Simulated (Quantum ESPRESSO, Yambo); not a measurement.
# SnS2 (1T monolayer): G0W0 with Yambo, start to end, part 3 of 3

How does a plane-wave GW calculation on SnS2 (1T monolayer) run from the first input to the gap?

Quantum ESPRESSO 7.5 and Yambo 5.3.0; PBE and many-body steps on it, plane waves. Known limits of the many-body steps: not at the basis limit.

So far. Step 3 (Bands along the symmetry lines): The gap is 1.568 eV, −0.063 eV from the run before at this level. Step 4 (Empty states on the mesh, 6×6×1 mesh, 316 bands): On this mesh the gap is 1.568 eV.

## Step 6: Screening and self-energy, 6×6×1 mesh, 316 bands, screening to 142.9 eV

Now the one-shot GW correction: screening in the RPA, then the self-energy of the levels asked for.

This step: G0W0 on PBE with spin-orbit coupling, plane waves, norm-conserving pseudopotentials.

gw3.in

```
HF_and_locXC
gw0
dyson
ppa
em1d
rim_cut
rim_w
RandQpts= 3000000
RandGvec= 100 RL
CUTGeo= "slab z"
RandGvecW= 9 RL
EXXRLvcs= 84 Ry
VXCRLvcs= 336 Ry
Chimod= "HARTREE"
% BndsRnXp
 1 | 316 |
%
NGsBlkXp= 10.5 Ry
% LongDrXp
 1 | 1 | 0 |
%
% GbndRnge
 1 | 316 |
%
DysSolver= "n"
ExtendOut
PPAPntXp= 27.21138 eV
% QPkrange
 2 | 2 | 31 | 38 |
 4 | 4 | 31 | 38 |
 1 | 1 | 31 | 38 |
%
```

The run is started by

```console
OMP_NUM_THREADS=1 mpirun -n 8 yambo -F gw3.in -J gw3 -C gw3 > gw3.log
```

The program printed:

```text
 Yambo, version 5.3.0

 [02] CORE Variables Setup
 =========================

  [... cell, symmetries and grids as in the set-up ...]

  [02.05] Energies & Occupations
  ==============================

  [X] === General ===
  [X] Electronic Temperature                        :  0.000000  0.000000 [eV K]
  [X] Bosonic    Temperature                        :  0.000000  0.000000 [eV K]
  [X] Finite Temperature mode                       : no
  [X] El. density                                   :  0.19067E+24 [cm-3]
  [X] Fermi Level                                   : -1.469095 [eV]

  [X] === Gaps and Widths ===
  [X] Conduction Band Min                           :  1.567568 [eV]
  [X] Valence Band Max                              :  0.000000 [eV]
  [X] Filled Bands                                  :   34
  [X] Empty Bands                                   :   35  316
  [X] Direct Gap                                    :  1.800313 [eV]
  [X] Direct Gap localized at k                     :   4
  [X] Indirect Gap                                  :  1.567568 [eV]
  [X] Indirect Gap between kpts                     :   2   4
  [X] Last valence band width                       :  0.556889 [eV]
  [X] 1st conduction band width                     :  1.271889 [eV]

 [03] Transferred momenta grid and indexing
 ==========================================

 IBZ Q-points                                      :   7
 BZ  Q-points                                      :   36

 K/Q-points units:
 rlu = crystal or reduced units; cc = cartesian coordinates; iku = interal k-units

 Q [1]          [rlu]:  0.000000  0.000000  0.000000
 Q [2]          [rlu]: -0.25544E-17  0.16667       0.0000
 Q [3]          [rlu]: -0.51087E-17  0.33333       0.0000
 Q [4]          [rlu]:  0.76631E-17 -0.50000       0.0000
 Q [5]          [rlu]:  0.166667  0.166667  0.000000
 Q [6]          [rlu]:  0.166667  0.333333  0.000000
 Q [7]          [rlu]:  0.333333  0.333333  0.000000

 [04] Coloumb potential Random Integration (RIM)
 ===============================================

 Performing RIM of v_slab

  [04.01] RIM initialization
  ==========================

  * Diagonal components only detected *

  8 x (sBL volume)        :  0.045808 [a.u.]
  sBZ random points       :  3000000
  Points outside the sBZ  :  24000829
  RL volume               :  0.206136 [a.u.]
  Integrated volume       :  0.206128 [a.u.]

  [04.02] RIM integrals
  =====================

  Gamma point sphere radius             :  0.040553 [a.u.]
  Points outside the sphere             :  2398884
  [Int_sBZ(q=0) 1/q^2]*(Vol_sBZ)^(-1/3) =:  7.515217
                                 should be <:  7.795600

  Summary of Coulomb integrals for non-metallic bands |Q|[au] RIM/Bare

  Q [1] 0.100000E-4 0.964033 * Q [2] 0.172709 1.009679
  Q [5] 0.299141 1.028084 * Q [3] 0.345418 1.025441
  Q [6] 0.456945 1.018153 * Q [4] 0.518127 1.014935
  Q [7] 0.598282 1.011400
  Non-periodic chartesian directions : none
  Optical renormalization            :  28.34589 [au]
  Polarizability dimension           : length

 [05] Coloumb potential CutOffslab
 =================================

 Cut directionsZ
 Slab Cutoff:Z
 Symmetry test passed : yes

 [06] Dipoles
 ============

  [06.01] Setup: observables and procedures
  =========================================

  [WARNING] [x,Vnl] slows the Dipoles computation. To neglect it rename the ns.kb_pp file

 [07] Dynamic Dielectric Matrix (PPA)
 ====================================

 [SLK-Inversion]  Pools        :  2
 [SLK-Inversion]  BLACS grid   :  2  2

 [WR./gw3//ndb.pp]---------------------------------------------------------------
  Brillouin Zone Q/K grids (IBZ/BZ)                :    7   36    7   36
  RL vectors                                       :  18639 [WF]
  Coulomb cutoff potential                         : slab z
  Electronic Temperature                           :  0.000000 [K]
  Bosonic    Temperature                           :  0.000000 [K]
  PPA    diel. fun.  energies                      : Perdew, Burke & Ernzerhof(X)+Perdew, Burke & Ernzerhof(C)
  wavefunctions                                    : Perdew, Burke & Ernzerhof(X)+Perdew, Burke & Ernzerhof(C)
  Global Gauge                                     : length
  X matrix size                                    :   677
  X band range                                     :    1  316
  X e/h energy range                               : -1.000000 -1.000000 [eV]
  X Time ordering                                  : R
  X Hxc Kernel                                     : HARTREE
  X Drude frequency                                :  0.000000  0.000000
  X poles                                          :  100.0000 [o/o]
  RL vectors in the sum                            :  18639
  [r,Vnl] included                                 : yes
  Field direction                                  :  0.707107E-5  0.707107E-5   0.00000
  BZ energy Double Grid                            : no
  BZ energy DbGd points                            : 0
  BZ Q point size factor                           : -1.000000
  X Optical Averaged directions                    : none

 [08] Local Exchange-Correlation + Non-Local Fock
 ================================================

 [VXC] Plane waves :  125187
 [EXS] Plane waves :  15665

 QP @ state[ 1 ] K range:  1  2
 QP @ state[ 1 ] b range:   31   38
 QP @ state[ 2 ] K range:   4   4
 QP @ state[ 2 ] b range:   31   38

 [xc] Functional : Perdew, Burke & Ernzerhof(X)+Perdew, Burke & Ernzerhof(C)
 [xc] LIBXC used to calculate xc functional
  PP Number of Atomic Species                      :  2
  NLCC RL compoments                               :  125187
  PP Number of Atomic Species                      :  2
  NLCC RL compoments                               :  125187

 [xc] E_xc :  -22.33831 [Ha]
      E_xc :  -44.67662 [Ry]

  Local XC kind (lXC) : Perdew, Burke & Ernzerhof(X)+Perdew, Burke & Ernzerhof(C)
  Non-Local XC kind (nlXC) : Hartree-Fock

  Corrections @ K [1] :  [eV]
 <31|nlXC|31> = -16.07966  0.40725E-17 <31|lXC|31> = -13.57942  0.135919E-7
 <32|nlXC|32> = -16.07966 -0.15700E-17 <32|lXC|32> = -13.57942 -0.135196E-7
 <33|nlXC|33> = -15.98822  0.15623E-17 <33|lXC|33> = -13.54736  0.543650E-6
 <34|nlXC|34> = -15.98822 -0.22724E-17 <34|lXC|34> = -13.54736 -0.543648E-6
 <35|nlXC|35> = -9.226238 -0.13928E-17 <35|lXC|35> = -12.71997 -0.853050E-8
 <36|nlXC|36> = -9.226238  0.27120E-17 <36|lXC|36> = -12.71997  0.942207E-7
 <37|nlXC|37> = -6.760416  0.85541E-18 <37|lXC|37> = -11.00705 -0.120966E-5
 <38|nlXC|38> = -6.760416 -0.28123E-17 <38|lXC|38> = -11.00705  0.475122E-6

  Corrections @ K [2] :  [eV]
 <31|nlXC|31> = -15.66197 -0.62070E-18 <31|lXC|31> = -12.40959  0.171065E-5
 <32|nlXC|32> = -15.66197  0.35974E-17 <32|lXC|32> = -12.40958 -0.587786E-7
[...]
Corrections @ K [4] :  [eV]
[...]
<34|nlXC|34> = -15.97196  0.16042E-17 <34|lXC|34> = -13.32575 -0.834638E-6
 <35|nlXC|35> = -9.001712  0.67499E-18 <35|lXC|35> = -12.41385 -0.776689E-7
 <36|nlXC|36> = -9.001714  0.18385E-17 <36|lXC|36> = -12.41386 -0.423336E-6
 <37|nlXC|37> = -6.409926 -0.41623E-18 <37|lXC|37> = -10.78084  0.490934E-7
 <38|nlXC|38> = -6.409931  0.66709E-18 <38|lXC|38> = -10.78084 -0.465420E-6

 [09] Dyson equation: Newton solver
 ==================================

  [09.01] RIM-W interpolation
  ===========================

  [WARNING] RIM-W works only for 2D semiconductors with slab cutoff
  Found compatible q grid: 2D
  q_min[ 1 ]:  0.16667      0.18334E-11   0.0000     [rlu]
   0.166667  0.083333  0.000000 [iku]
  q_min[ 2 ]:  0.25544E-17  0.16667       0.0000     [rlu]
   0.10389E-10  0.16667       0.0000     [iku]
  G-vectors :   9
  G-vectors loaded:   63
  Number of interpolated frequencies:  2

  Evaluating coefficients q = 0
  Evaluating coefficients q = 0

  [09.02] RIM-W integrals
  =======================

  8 x (sBL volume)        :  0.045808 [a.u.]
  sBZ random points       :  3000000
  Points outside the sBZ  :  24000829
  RL volume               :  0.206136 [a.u.]
  Integrated volume       :  0.206128 [a.u.]

  [09.03] RIM integrals
  =====================

  Comparison between head Wc = W - v averages: < Wc > [au] RIM-W/RIM

   < -Wc [Q = 1] > 0.287674E-1 0.270685E-4 * < -Wc [Q = 2] > 0.005044 0.004868
   < -Wc [Q = 3] > 0.960231E-3 0.942630E-3 * < -Wc [Q = 4] > 0.332461E-3 0.328823E-3
   < -Wc [Q = 5] > 0.001389 0.001360 * < -Wc [Q = 6] > 0.471137E-3 0.466401E-3
   < -Wc [Q = 7] > 0.229813E-3 0.228627E-3

  Comparison between head Wc = W - v averages: < Wc > [au] RIM-W/RIM

   < -Wc [G = 1,G`=0] > 0.287674E-1 0.270685E-4 * < -Wc [G = 2,G`=0] >-0.001886 0.000000
   < -Wc [G = 3,G`=0] >-0.001886 0.000000 * < -Wc [G = 4,G`=0] > 0.738867E-5  0.00000
   < -Wc [G = 5,G`=0] > 0.740558E-5  0.00000 * < -Wc [G = 6,G`=0] > 0.136080E-3  0.00000
   < -Wc [G = 7,G`=0] > 0.136062E-3  0.00000 * < -Wc [G = 8,G`=0] >-0.290050E-4  0.00000
   < -Wc [G = 9,G`=0] >-0.290037E-4  0.00000

 [10] G0W0 (W PPA)
 =================

 [  GW  ] Bands range     :    1  316
 [GW/PPA] G damping       :  0.100000 [eV]

 QP @ state[ 1 ] K range:  1  2
 QP @ state[ 1 ] b range:   31   38
 QP @ state[ 2 ] K range:   4   4
 QP @ state[ 2 ] b range:   31   38

  Sc/G bands                                       :    1  316
  Sc/G damping                                     :  0.100000 ev
  Sc bands terminator                              : no
  Sx RL components                                 :  15665

  QP @ state[ 1 ] K range                          :  1  2
  QP @ state[ 1 ] b range                          :   31   38
  QP @ state[ 2 ] K range                          :   4   4
  QP @ state[ 2 ] b range                          :   31   38
  GF energies kind                                 : Perdew, Burke & Ernzerhof(X)+Perdew, Burke & Ernzerhof(C)
  GF WF`s kind                                     : Perdew, Burke & Ernzerhof(X)+Perdew, Burke & Ernzerhof(C)
  Xs energies kind                                 : Perdew, Burke & Ernzerhof(X)+Perdew, Burke & Ernzerhof(C)
  Xs WF`s kind                                     : Perdew, Burke & Ernzerhof(X)+Perdew, Burke & Ernzerhof(C)

 [14] Game Over & Game summary
```

Numbers from this step:

- G0W0 gap on the points computed: 3.094 eV
- starting gap on the mesh: 1.568 eV
- k of the valence top: 0, 0.1667, 0
- k of the conduction bottom: 0, -0.5, 0
- least direct G0W0 gap on the computed points: 3.371 eV
- Z at the valence top: 0.7543
- Z at the conduction bottom: 0.7815

The gap on the mesh goes from 1.57 eV to 3.09 eV, a correction of +1.53 eV. The start differs from the 1.63 eV found before because the two sample other k points.

Limits: finite bands, cutoff and mesh. v1 is the top filled band, c1 the lowest empty one. The levels before and after the correction (eV, zero at the valence-band top of each column):

```tsv
	conduction bottom	valence top
Kohn-Sham	1.57	0.00
G0W0	3.09	0.00
```

```tsv
	level	energy (eV)
Kohn-Sham	(0 0.167 0) v3	-0.613
Kohn-Sham	(0 0.167 0) v2-v1	0.000
Kohn-Sham	(0 0.167 0) c1-c2	2.839
Kohn-Sham	(0 0.167 0) c3	4.587
Kohn-Sham	(0 -0.5 0) v3	-0.434
Kohn-Sham	(0 -0.5 0) v2-v1	-0.233
Kohn-Sham	(0 -0.5 0) c1-c2	1.568
Kohn-Sham	(0 -0.5 0) c3	4.775
G0W0	(0 0.167 0) v3	-0.825
G0W0	(0 0.167 0) v2-v1	0.000
G0W0	(0 0.167 0) c1-c2	4.465
G0W0	(0 0.167 0) c3	6.097
G0W0	(0 -0.5 0) v3	-0.600
G0W0	(0 -0.5 0) v2-v1	-0.277
G0W0	(0 -0.5 0) c1-c2	3.094
G0W0	(0 -0.5 0) c3	6.277
```

## Step 7: Where the time went

Times are wall times on the hardware named with each run, good to a factor of about two.

```tsv
step	time	memory (GiB)
ground state	2.4 min	2.6
bands along the symmetry lines	83 s	2.0
empty states on the mesh	5.1 min	3.8
```

## Step 8: What came out

```yaml
pbe_gap: 1.57 eV, indirect
g0w0_gap_on_the_mesh: 3.09 eV
gw_settings: 6×6×1 mesh, 316 bands, screening to 142.9 eV, Godby-Needs plasmon pole
known_limits: not at the basis limit
```

**Reading.** G0W0 moves the gap on the mesh from 1.57 eV to 3.09 eV (+1.53 eV), with Z of 0.75 and 0.78 at the edges. Only 3 of the mesh's irreducible points were corrected, so a valley elsewhere could overtake. The dearest step here is «screening and self-energy». Bands and cutoff are finite, so the gap is not at the basis limit. The miss can reach some tenths of an eV and take either sign; the mesh is an error of its own. In the G0W0 run levels were corrected at 3 k points alone, so a gap called «on the mesh» is the least over those, and an edge elsewhere would be missed.

[Paths, hosts, dates, memory and timing lines, banners, echoed tables and standing remarks are left out of the program output.]

[Logs are printed without paths, hosts, clocks, repeated set-up lines and the standing remarks that a program may print on its own settings, such as how far it seeks lower states.]

[Runs of the session that timed out or met a known fault of the program may be left out.]

[Hosts, paths, dates, database ids (printed as entryN), source tags and the programs' standing remarks are cut or masked in the printed files.]
